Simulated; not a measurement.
# Calculated records

Structural relaxation of generalised stacking fault on (111) (shuffle set) of a GaAs-GaSb solid solution (48 atoms). The cell holds 48 atoms: 24 Ga, 10 Sb and 14 As. Cell: a = 8.267 Å, b = 7.159 Å, c = 20.435 Å, α = 90.0°, β = 82.3°, γ = 90.0°. It derives from GaAs and GaSb. zinc-blende GaAs (a = 5.8453 A), cell with z along [111], 2 x 1 x 2 periods; the third cell vector is tilted by 0.667 of 1/2[1-10] and lengthened by 0 A, so the cell holds one fault (shuffle set); displaced by a Gaussian of 0.01 A; 10 of 24 As sites given to Sb at random (lattice constant by Vegard's rule between GaAs and GaSb); then relaxed. The structure's axis is c. The calculation used Kohn-Sham DFT, PBE, PAW (set soft_2), plane waves, with cutoff 420 eV, 2×2×1 k-mesh, Gaussian occupations, smearing width 0.05 eV, threads 4, repeats 1×1×1 in one of its runs. The energy change in the relaxation is -79.68 meV/atom. The r.m.s. displacement is 0.406 Å. The largest displacement is 0.709 Å. The free energy per atom is -4659.0257 eV/atom, the density is 5.46 g/cm³ and the pressure is 3.129 GPa. The r.m.s. force component is 0.0077 eV/Å, the spacing of highest filled and lowest empty level is 0.229 eV and the wall time of the 3 DFT runs is 5.9 min. It took 3 runs, 5.9 min in all on 4 threads of Arm Neoverse V2, shared host (the runs of this entry). Relaxation lowers the energy by 79.7 meV/atom and moves atoms by 0.41 Å r.m.s.; the r.m.s. force component goes from 0.57 to 0.0077 eV/Å. By the final cutoffs no bond was broken or made. Layers on the two sides of the fault moved in opposite directions along the plane, so much of the imposed slip has spread into a shear of the crystal. From the first step to the last the energy fell by 3.825 eV, and the largest move was 0.71 Å (Ga5). The program's warnings: slots ram shed. The host structure and its lattice constant were typed by rule, without a check against the phase diagram. No spin–orbit coupling is included, so levels derived from the heavy atoms are approximate.

[Hosts, paths, dates, database ids (printed as entryN), source tags and the programs' standing remarks are cut or masked in the printed files.]
